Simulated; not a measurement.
## Co(0001) / 2 layers hBN / Co(0001) under bias

How much leaks through the barrier in Co(0001) / 2 layers hBN / Co(0001)?

Method: plane-wave DFT, PBE+D3(BJ), PAW files, collinear spin; relaxation of a short slab with its lowest layers held; PAW set soft_1, in the first sound run; inputs show where later runs differ.

**1. Set-up**

The cell holds 12 atoms: 8 Co, 2 N and 2 B. Its edges and angles: a = 2.505 Å, b = 2.505 Å, c = 34.798 Å, α = 90.0°, β = 90.0°, γ = 120.0°. It derives from BN and Co. Vacuum lies along c.

Coordinates:

```cif
data_structure
_symmetry_space_group_name_H-M 'P 1'
_symmetry_Int_Tables_number 1
_cell_length_a 2.5054
_cell_length_b 2.5054
_cell_length_c 34.7979
_cell_angle_alpha 90.000
_cell_angle_beta 90.000
_cell_angle_gamma 120.000
_cell_volume 189.16
loop_
_atom_site_label
_atom_site_type_symbol
_atom_site_fract_x
_atom_site_fract_y
_atom_site_fract_z
_atom_site_occupancy
Co1 Co 0.33333 0.66667 0.17242 1
Co2 Co 0.00000 0.00000 0.23118 1
Co3 Co 0.33333 0.66667 0.28994 1
Co4 Co 0.00000 0.00000 0.34870 1
N5 N 0.00000 0.00000 0.40905 1
B6 B 0.33333 0.66667 0.40905 1
N7 N 0.33333 0.66667 0.50474 1
B8 B 0.00000 0.00000 0.50474 1
Co9 Co 0.33333 0.66667 0.56509 1
Co10 Co 0.66667 0.33333 0.62385 1
Co11 Co 0.33333 0.66667 0.68261 1
Co12 Co 0.66667 0.33333 0.74136 1
```

**2. Relaxation of a short slab**

The distances at the junction aren't known in advance. A short slab of four layers a side finds them cheaply; its lowest layers are held. D3(BJ) dispersion is added in case the barrier binds weakly; it also acts between the metal's atoms, where it tends to overbind.

input.yaml

```yaml
crystal:
  lattice:
    - [2.5054, 0.0, 0.0]
    - [-1.2527, 2.1697400466, 0.0]
    - [0.0, 0.0, 34.7979]
  atoms:
    - { symbol: Co, position: [0.3333333333, 0.6666666667, 0.172424198], spin: 2.0 }
    - { symbol: Co, position: [0.0, 0.0, 0.2311820541], spin: 2.0 }
    - { symbol: Co, position: [0.3333333333, 0.6666666667, 0.2899399102], spin: 2.0 }
    - { symbol: Co, position: [0.0, 0.0, 0.3486977662], spin: 2.0 }
    - { symbol: "N", position: [0.0, 0.0, 0.4090462355] }
    - { symbol: B, position: [0.3333333333, 0.6666666667, 0.4090462355] }
    - { symbol: "N", position: [0.3333333333, 0.6666666667, 0.5047416654] }
    - { symbol: B, position: [0.0, 0.0, 0.5047416654] }
    - { symbol: Co, position: [0.3333333333, 0.6666666667, 0.5650901347], spin: 2.0 }
    - { symbol: Co, position: [0.6666666667, 0.3333333333, 0.6238479908], spin: 2.0 }
    - { symbol: Co, position: [0.3333333333, 0.6666666667, 0.6826058469], spin: 2.0 }
    - { symbol: Co, position: [0.6666666667, 0.3333333333, 0.741363703], spin: 2.0 }
magnetization:
  spin_polarized: true
kpoints:
  mp_grid: { grid: [12, 12, 1] }
hamiltonian:
  xc: pbe
  dispersion: d3bj
  pseudopotentials: { kind: paw, paw: { folder: soft_1 } }
scf:
  occupations: { method: fermi_dirac, width: 0.1 }
relax:
  f_tol: 0.03
  max_steps: 80
  constraints: [{ sites: [0, 1] }]
output:
  write_potential: true
  write_density: true
  volumetric_format: npy
```

On the command line:

```sh
$ dft run input.yaml --threads 4 --pin off --max-ram 15360MiB --backend cpu --events-out ev --progress --plain --runs-dir out
```

Numbers of over 12 decimals in the logs are rounded to 6 here.

The program printed:

```text
Engine: dft, aarch64-unknown-linux-gnu
Pseudopotentials: kind: paw
Pseudopotential: Co, paw, valence charge 17, recommended cutoff 420 eV (normal), soft_1/Co.paw
Pseudopotential: N, paw, valence charge 5, recommended cutoff 420 eV (normal), soft_1/N.paw
Pseudopotential: B, paw, valence charge 3, recommended cutoff 420 eV (normal), soft_1/B.paw
Functional definition: PBE
  parameter kappa = 0.804
  parameter beta = 0.066725
  exchange = pbe_x(kappa = kappa, mu = beta*pi^2/3)
  correlation = pbe_c(beta = beta)
Crystal: 12 atoms, lattice volume = 189.164 Å³
Basis set: ecut = 420 eV, 3687 PW (Γ), exchange–correlation on 36×36×480 points (8 copies of the dense FFT grid, shifted against one another)
Bands: 101, of which v1, the nominal top of the filled ones, is band 76 counted from 1 (75 counted from 0)
Symmetry: 6 space group operations
Space group: P3m1 (ITA 156), of the structure as read, at distance tolerance 5.7e-5 Å
Magnetic group: BNS 156.49 (UNI 1279), of the structure as read, at distance tolerance 5.7e-5 Å
k-points: 19 of 144 (time reversal used)
Non-local potential: Co, projectors of the file, l = 0: 3, l = 1: 2, l = 2: 3, l = 3: 1
Non-local potential: N, projectors of the file, l = 0: 2, l = 1: 2, l = 2: 1
Non-local potential: B, projectors of the file, l = 0: 2, l = 1: 2, l = 2: 1
PAW form: soft (Blöchl's): semilocal exchange-correlation on the pseudo side does not see the compensation charge
PAW one-centre angular grid: Co, 590 points (default); XC on 64 Gauss nodes
PAW one-centre angular grid: N, 110 points (default); XC on 64 Gauss nodes
PAW one-centre angular grid: B, 110 points (default); XC on 64 Gauss nodes
Initial density: superposition of atomic densities (neutral atoms: chi_scale 0, normalization atom)
Starting moments: Σ|m| = 16 μB on 8 of 12 sites
Initial wavefunctions: pseudopotential atomic-orbital guess
Functional: x = pbe(κ = 0.804, μ = 0.219515), c = pbe(β = 0.066725)
SCF iter   1: F=—  HF=-42093.848476 eV  |F-HF|=—  |Δ(HF+E_count)|=         —  Δρ=5.25e-2 (↑3.70e-2 ↓5.25e-2)  dr2=1.65e1  dr2_m=4.88e-1  M=14.617 μB ∫|m|=15.357 μB  β_m=0.30  ethr=3.10e-3  ⟨swp⟩=7.1  Hψ=16154  notcnv=0  defer=134
Mixer restart at iter 1: flushing history
preconditioner: auto → LDOS  [metal: Δε(μ)=0.033 eV  Ē_g=8.989 eV  σ=0.100 eV  W_gap=0.08  n_scr=28 (ndim 8)  ℏωp=25.3 eV  f_vac=0.339  D(μ)=7.81/eV (n_scr^D=30)]
spin=Collinear: LDOS preconditioning applied to the charge; magnetization (m = ρ↑ − ρ↓) channel mixes plain (no charge-response kernel on spin).
SCF iter   2: F=—  HF=-42090.242520 eV  |F-HF|=—  |Δ(HF+E_count)|=    3.61e0  Δρ=2.72e-2 (↑2.72e-2 ↓1.99e-2)  dr2=2.97e0  dr2_m=2.82e-1  M=14.416 μB ∫|m|=15.352 μB  β_m=0.36  ethr=3.10e-3  ⟨swp⟩=3.0  Hψ=6983  notcnv=0  defer=322
SCF iter   3: F=—  HF=-42092.557252 eV  |F-HF|=—  |Δ(HF+E_count)|=    2.31e0  Δρ=1.18e-2 (↑1.18e-2 ↓1.02e-2)  dr2=5.04e-1  dr2_m=7.81e-2  M=14.153 μB ∫|m|=15.289 μB  β_m=0.44  ethr=1.95e-3  ⟨swp⟩=2.7  Hψ=6371  notcnv=0  defer=334
SCF iter   4: F=—  HF=-42094.108662 eV  |F-HF|=—  |Δ(HF+E_count)|=    1.55e0  Δρ=8.14e-3 (↑7.65e-3 ↓8.14e-3)  dr2=2.63e-1  dr2_m=1.63e-2  M=13.818 μB ∫|m|=15.164 μB  β_m=0.56  ethr=3.32e-4  ⟨swp⟩=2.1  Hψ=6372  notcnv=0  defer=347
SCF iter   5: F=—  HF=-42094.657294 eV  |F-HF|=—  |Δ(HF+E_count)|=         —  Δρ=8.12e-3 (↑3.42e-3 ↓8.12e-3)  dr2=1.02e-1  dr2_m=5.34e-2  M=13.363 μB ∫|m|=14.828 μB  β_m=0.56  ethr=1.73e-4  ⟨swp⟩=2.0  Hψ=6050  notcnv=0  defer=353
SCF iter   6: F=—  HF=-42094.689446 eV  |F-HF|=—  |Δ(HF+E_count)|=   3.22e-2  Δρ=4.16e-3 (↑2.05e-3 ↓4.16e-3)  dr2=2.24e-2  dr2_m=1.50e-2  M=13.309 μB ∫|m|=14.790 μB  β_m=0.78  ethr=6.74e-5  ⟨swp⟩=1.3  Hψ=4208  notcnv=0  defer=353
SCF iter   7: F=—  HF=-42094.707339 eV  |F-HF|=—  |Δ(HF+E_count)|=   1.79e-2  Δρ=1.39e-3 (↑1.31e-3 ↓1.39e-3)  dr2=1.72e-2  dr2_m=4.98e-4  M=13.237 μB ∫|m|=14.740 μB  β_m=0.63  ethr=1.47e-5  ⟨swp⟩=2.3  Hψ=6458  notcnv=0  defer=356
SCF iter   8: F=—  HF=-42094.705939 eV  |F-HF|=—  |Δ(HF+E_count)|=   1.40e-3  Δρ=3.90e-4 (↑3.90e-4 ↓2.74e-4)  dr2=9.67e-4  dr2_m=2.35e-5  M=13.232 μB ∫|m|=14.740 μB  β_m=0.61  ethr=1.13e-5  ⟨swp⟩=2.1  Hψ=5550  notcnv=0  defer=355
SCF iter   9: F=—  HF=-42094.705924 eV  |F-HF|=—  |Δ(HF+E_count)|=   1.46e-5  Δρ=1.42e-4 (↑1.42e-4 ↓9.07e-5)  dr2=1.44e-4  dr2_m=1.09e-5  M=13.224 μB ∫|m|=14.734 μB  β_m=0.60  ethr=6.36e-7  ⟨swp⟩=2.9  Hψ=6063  notcnv=0  defer=355
SCF iter  10: F=—  HF=-42094.705927 eV  |F-HF|=—  |Δ(HF+E_count)|=   3.14e-6  Δρ=1.11e-4 (↑4.43e-5 ↓1.11e-4)  dr2=2.75e-5  dr2_m=5.07e-6  M=13.223 μB ∫|m|=14.733 μB  β_m=0.58  ethr=9.44e-8  ⟨swp⟩=2.0  Hψ=5134  notcnv=0  defer=355
SCF iter  11: F=—  HF=-42094.705927 eV  |F-HF|=—  |Δ(HF+E_count)|=   6.14e-7  Δρ=2.06e-5 (↑1.86e-5 ↓2.06e-5)  dr2=1.65e-6  dr2_m=2.00e-7  M=13.222 μB ∫|m|=14.733 μB  β_m=0.60  ethr=1.81e-8  ⟨swp⟩=2.1  Hψ=5251  notcnv=0  defer=355
SCF iter  12: F=-42094.705922 eV  HF=-42094.705928 eV  |F-HF|=6.01e-6  |Δ(HF+E_count)|=   9.52e-7  Δρ=3.25e-5 (↑1.48e-5 ↓3.25e-5)  dr2=6.59e-6  dr2_m=2.37e-7  M=13.222 μB ∫|m|=14.733 μB  ethr=1.09e-9  ⟨swp⟩=9.5  Hψ=31467  notcnv=0
SCF 1 converged in 12 iterations: F = -42094.705922 eV  dr2 = 6.59e-6
  greatest PAW one-centre occupation: 1.001 electrons in one spin orbital (limit 2), on the Co atom at site 8 (counted from 0), in its partial waves of l = 1
relax step   1: F+E_penalty+E_count = -42094.70592162 eV  Δ(F+E_penalty+E_count) = +0.000e0 eV  max|allowed force component| = 1.332e0 eV/Å  Δτ_max = 0.0000 Å  (12 SCF iters, dr2 threshold 2.25e-5 eV, accepted)
Initial density: handed on by an earlier stage of this run
Starting moments: Σ|m| = 16 μB on 8 of 12 sites; this step starts from the density that it was given
Initial wavefunctions: those handed on with the density
iter 1 solved again at ethr=9.44e-4 eV; its pass at ethr=3.10e-3 eV (dr2=1.43e0 eV) is discarded
SCF iter   1: F=—  HF=-42094.994686 eV  |F-HF|=—  |Δ(HF+E_count)|=         —  Δρ=9.14e-3 (↑9.14e-3 ↓7.98e-3)  dr2=1.41e0  dr2_m=4.89e-2  M=13.159 μB ∫|m|=14.632 μB  β_m=0.30  ethr=9.44e-4  ⟨swp⟩=1.1  Hψ=16222  notcnv=0  defer=306
preconditioner: auto → LDOS  [metal: Δε(μ)=0.003 eV  Ē_g=8.772 eV  σ=0.100 eV  W_gap=0.01  n_scr=28 (ndim 8)  ℏωp=25.3 eV  f_vac=0.372  D(μ)=7.98/eV (n_scr^D=30)]
spin=Collinear: LDOS preconditioning applied to the charge; magnetization (m = ρ↑ − ρ↓) channel mixes plain (no charge-response kernel on spin).
SCF iter   2: F=—  HF=-42094.933729 eV  |F-HF|=—  |Δ(HF+E_count)|=   6.10e-2  Δρ=5.66e-3 (↑5.66e-3 ↓5.05e-3)  dr2=3.51e-1  dr2_m=1.85e-2  M=13.148 μB ∫|m|=14.629 μB  β_m=0.45  ethr=9.25e-4  ⟨swp⟩=2.0  Hψ=4196  notcnv=0  defer=352
[...]
spin=Collinear: LDOS preconditioning applied to the charge; magnetization (m = ρ↑ − ρ↓) channel mixes plain (no charge-response kernel on spin).
SCF iter   2: F=—  HF=-42095.020414 eV  |F-HF|=—  |Δ(HF+E_count)|=   4.34e-3  Δρ=6.13e-4 (↑6.13e-4 ↓5.79e-4)  dr2=5.24e-3  dr2_m=1.44e-4  M=13.006 μB ∫|m|=14.450 μB  β_m=0.43  ethr=1.85e-5  ⟨swp⟩=2.2  Hψ=6152  notcnv=0  defer=357
SCF iter   3: F=—  HF=-42095.019503 eV  |F-HF|=—  |Δ(HF+E_count)|=   9.12e-4  Δρ=4.64e-4 (↑4.64e-4 ↓3.76e-4)  dr2=4.72e-4  dr2_m=8.45e-5  M=13.005 μB ∫|m|=14.449 μB  β_m=0.49  ethr=3.45e-6  ⟨swp⟩=2.8  Hψ=5392  notcnv=0  defer=356
SCF iter   4: F=—  HF=-42095.019642 eV  |F-HF|=—  |Δ(HF+E_count)|=   1.39e-4  Δρ=2.25e-4 (↑1.53e-4 ↓2.25e-4)  dr2=1.72e-4  dr2_m=2.66e-5  M=13.002 μB ∫|m|=14.446 μB  β_m=0.51  ethr=3.10e-7  ⟨swp⟩=2.4  Hψ=5750  notcnv=0  defer=356
SCF iter   5: F=—  HF=-42095.019664 eV  |F-HF|=—  |Δ(HF+E_count)|=   2.23e-5  Δρ=1.03e-4 (↑1.03e-4 ↓7.46e-5)  dr2=2.49e-5  dr2_m=1.09e-5  M=13.002 μB ∫|m|=14.445 μB  β_m=0.63  ethr=1.13e-7  ⟨swp⟩=2.1  Hψ=5255  notcnv=0  defer=356
SCF iter   6: F=—  HF=-42095.019673 eV  |F-HF|=—  |Δ(HF+E_count)|=   9.27e-6  Δρ=5.94e-5 (↑5.94e-5 ↓2.57e-5)  dr2=1.69e-5  dr2_m=1.86e-6  M=13.001 μB ∫|m|=14.444 μB  β_m=0.59  ethr=1.64e-8  ⟨swp⟩=2.9  Hψ=7047  notcnv=0  defer=356
SCF iter   7: F=—  HF=-42095.019672 eV  |F-HF|=—  |Δ(HF+E_count)|=   1.17e-6  Δρ=1.67e-5 (↑1.56e-5 ↓1.67e-5)  dr2=6.44e-7  dr2_m=3.02e-7  M=13.001 μB ∫|m|=14.444 μB  β_m=0.64  ethr=1.11e-8  ⟨swp⟩=2.0  Hψ=5124  notcnv=0  defer=356
SCF iter   8: F=—  HF=-42095.019672 eV  |F-HF|=—  |Δ(HF+E_count)|=   1.99e-7  Δρ=1.24e-5 (↑1.24e-5 ↓7.33e-6)  dr2=7.55e-7  dr2_m=1.00e-7  M=13.001 μB ∫|m|=14.444 μB  β_m=0.60  ethr=4.24e-10  ⟨swp⟩=2.6  Hψ=6765  notcnv=0  defer=356
SCF iter   9: F=—  HF=-42095.019672 eV  |F-HF|=—  |Δ(HF+E_count)|=   3.64e-8  Δρ=7.11e-6 (↑7.11e-6 ↓5.04e-6)  dr2=1.23e-7  dr2_m=4.36e-8  M=13.001 μB ∫|m|=14.444 μB  β_m=0.64  ethr=4.24e-10  ⟨swp⟩=2.0  Hψ=5045  notcnv=0  defer=356
SCF iter  10: F=—  HF=-42095.019673 eV  |F-HF|=—  |Δ(HF+E_count)|=   3.07e-8  Δρ=3.08e-6 (↑3.08e-6 ↓2.87e-6)  dr2=3.93e-8  dr2_m=9.84e-9  M=13.001 μB ∫|m|=14.443 μB  β_m=0.61  ethr=8.11e-11  ⟨swp⟩=2.5  Hψ=6757  notcnv=0  defer=356
SCF iter  11: F=-42095.019672 eV  HF=-42095.019673 eV  |F-HF|=3.60e-8  |Δ(HF+E_count)|=   1.27e-8  Δρ=1.81e-6 (↑1.36e-6 ↓1.81e-6)  dr2=3.90e-8  dr2_m=8.18e-10  M=13.001 μB ∫|m|=14.443 μB  ethr=2.59e-11  ⟨swp⟩=7.7  Hψ=26267  notcnv=0
SCF 6 converged in 11 iterations: F = -42095.019672 eV  dr2 = 3.90e-8
relax step   6: F+E_penalty+E_count = -42095.01967249 eV  Δ(F+E_penalty+E_count) = -5.860e-4 eV  max|allowed force component| = 2.970e-2 eV/Å  Δτ_max = 0.0325 Å  (11 SCF iters, accepted)
NSCF: frozen V_eff on 19 k-points
the band table was solved once a step of the walk had ended and its energy, with any forces and stress, was formed, with the checks that follow a solve (20973 applications of the Hamiltonian). They found nothing against the state; the energy, forces and stress were not computed again (output.eigenvalues in the input reference)
WARN: The output density's exchange-correlation potential varies sharply where the density is thin. Do not read a vacuum level from v_tot or v_xc, or from such a field of the output density. On a cell that repeats whose density bears no net charge and no dipole along the vacuum's axis use v_es (v_loc + v_h of the components); under efield.dipole_correction with no amplitude use v_es + v_field, which holds any externa [...]
an SCF from antiferromagnetic starting moments (-2.00, -2.00, -2.00, -2.00, 0.00, 0.00, 0.00, 0.00, 2.00, 2.00, 2.00, 2.00 Bohr magnetons, atom by atom) was not made, so that it is not known whether that order lies lower: the deck asks for what bars it, or types moments that do (magnetization.spin_polarized, in the input reference, names some of the keys), or the run goes by scf.lower_state_search: light, the default, which as a rule tries one only behind a close that has lost an order of both signs, or on which an open d or half-filled 4f shell of a PAW file has lost a moment that was set nearer to Hund's than to what is left; [rest of the remark cut]
SCF converged after 11 iterations
Magnetization: 13.0005 μB (82.5003 up, 69.4997 down)
Absolute magnetization: 14.4582 μB (∫|ρ↑−ρ↓|, with the PAW one-centre terms)
Spin contamination: 0.2847 ħ² per cell (⟨S²⟩ above its minimum at these occupations)
Per-site moments (μB) at R_I (Å): [(1.806267, 1.033141), (1.735374, 1.018059), (1.686726, 0.992701), (1.576605, 0.869950), (0.00619707, 0.598770), (-0.0097405, 0.598770), (0.00883052, 0.598755), (-0.00918503, 0.598755), (1.588605, 0.870682), (1.686852, 0.992726), (1.721870, 0.997619), (1.776126, 0.997619)]
Free energy (F): -42095.019672 eV
Harris-Foulkes:  -42095.019673 eV  (|F-HF|=3.60e-8)
Internal energy: -42094.767819 eV  (E = F + TS)
E sigma→0 (E₀):  -42094.893746 eV
Entropy (-TS):   -0.251854 eV (-20.988 meV/atom)
Fermi energy:    8.269568 eV
--- Per-component energies (eV) ---
  E_band       = -3400.065685
  E_kinetic    = 2700.847857
  E_local      = -307481.559566  (includes V_loc(G=0)·N_el)
  E_nonlocal   = 3566.364032
  E_hartree    = 151738.883313
  E_xc         = -921.127581
  E_vxc        = -1175.728554  (∫ρ·V_xc dr)
  E_paw        = -12990.197318  (= ΣΔE_a)
  E_vpaw       = -4487.753460  (= ΣTr[D̂ρ^β])
  E_aug_tail   = 0.001531  (compensation charges beyond the density's cutoff)
  E_ewald      = 121295.563954
  E_disp       = -3.544040  (pairwise vdW)
  E_smearing   = -0.251854  (= −TS)
  E_closure    = 0.000000  (closes the sum)
  Σ components = -42095.019672   (vs F -42095.019672, Δ=0.00e0)
--- Forces (eV/Å), atoms counted from 1 ---
  atom   1  Co     0.00000000    -0.00000000     0.57043453
  atom   2  Co    -0.00000000     0.00000000    -0.57566780
  atom   3  Co     0.00000000    -0.00000000    -0.00355761
  atom   4  Co     0.00000000     0.00000000    -0.00543768
  atom   5  N      0.00000000    -0.00000000     0.02969971
  atom   6  B      0.00000000     0.00000000    -0.00913049
  atom   7  N      0.00000000     0.00000000    -0.01937167
  atom   8  B      0.00000000    -0.00000000     0.00054694
  atom   9  Co     0.00000000    -0.00000000     0.01024726
  atom  10  Co     0.00000000    -0.00000000     0.00252111
  atom  11  Co     0.00000000     0.00000000     0.00113328
  atom  12  Co     0.00000000     0.00000000    -0.00139696
  max |Σ_I F_I| component: 2.06e-5 eV/Å
--- Band table (eV; the first three rows and the last of 38) ---
  k-point 0 ↑: bands = [... 72 lower, 6.4347, 6.4347, 6.8559, 6.8559, 6.8597, 6.8597, 7.1975, 7.1975, ... 21 higher]
  k-point 1 ↑: bands = [... 72 lower, 6.3991, 6.4059, 6.7114, 6.7787, 6.8317, 6.8377, 6.9974, 7.0205, ... 21 higher]
  k-point 2 ↑: bands = [... 72 lower, 6.4271, 6.4503, 6.4799, 6.5502, 6.7937, 6.8089, 7.0651, 7.0954, ... 21 higher]
  k-point 18 ↓: bands = [... 72 lower, 9.0116, 9.1172, 9.2261, 9.2386, 9.2486, 9.2687, 9.4132, 9.4305, ... 21 higher]
--- Relaxed structure (6 steps of the walk, 6 accepted, 0 SCFs on fresh bases) ---
  F+E_penalty+E_count = -42095.01967249 eV   max|allowed force component| = 2.970e-2 eV/Å
  atoms:
    - { symbol: Co, position: [0.333333, 0.666667, 0.172424198] }
    - { symbol: Co, position: [-1.2335811382928865e-17, -2.1587669922548894e-17, 0.2311820541] }
    - { symbol: Co, position: [0.333333, 0.666667, 0.288648] }
    - { symbol: Co, position: [-2.0844733493555163e-17, -2.158766992254885e-17, 0.343919] }
    - { symbol: N, position: [-2.038578649034148e-17, -2.1587669922548826e-17, 0.404525] }
    - { symbol: B, position: [0.333333, 0.666667, 0.401042] }
    - { symbol: N, position: [0.333333, 0.666667, 0.491522] }
    - { symbol: B, position: [-2.9694748141554225e-17, -2.1587669922549054e-17, 0.494992] }
    - { symbol: Co, position: [0.333333, 0.666667, 0.552179] }
    - { symbol: Co, position: [0.666667, 0.333333, 0.607452] }
    - { symbol: Co, position: [0.333333, 0.666667, 0.665312] }
    - { symbol: Co, position: [0.666667, 0.333333, 0.721011] }
```

It took 5.1 min on 4 threads of Arm Neoverse N1, shared host; peak memory 1.1 GiB; 20 min of CPU time.

Relaxation path:

| step | energy less that of the first step (eV) | largest force component (eV/Å) |
| --- | --- | --- |
| 1 | 0.0000 | 1.3316 |
| 2 | -0.2338 | 0.5122 |
| 3 | -0.2986 | 0.1033 |
| 4 | -0.3085 | 0.0852 |
| 5 | -0.3132 | 0.0377 |
| 6 | -0.3138 | 0.0297 |

Forces are held to the 6 operations that the run works with; a distortion that breaks them can't arise in this run.

The atoms that moved most (Å):

```
atom     dx     dy      dz  length
Co12  0.000  0.000  -0.708   0.708
Co11  0.000  0.000  -0.602   0.602
Co10  0.000  0.000  -0.571   0.571
  N7  0.000  0.000  -0.460   0.460
 Co9  0.000  0.000  -0.449   0.449
  B8  0.000  0.000  -0.339   0.339
  B6  0.000  0.000  -0.279   0.279
 Co4  0.000  0.000  -0.166   0.166
```

Numbers from this step:

| Quantity | Value |
| --- | --- |
| free energy | -42095.0197 eV |
| energy at zero smearing | -42094.8937 eV |
| Fermi energy | 8.270 eV |
| magnetization | 13.00 μB |
| absolute magnetization | 14.46 μB |

The largest force component on a free atom ends at 0.030 eV/Å, under the tolerance of 0.03, after 6 steps.

(Continued in part 2 of 3.)

[Logs are printed without paths, hosts, clocks, repeated set-up lines and the standing remarks that a program may print on its own settings, such as how far it seeks lower states.]

[Hosts, paths, dates, database ids (printed as entryN), source tags and the programs' standing remarks are cut or masked in the printed files.]
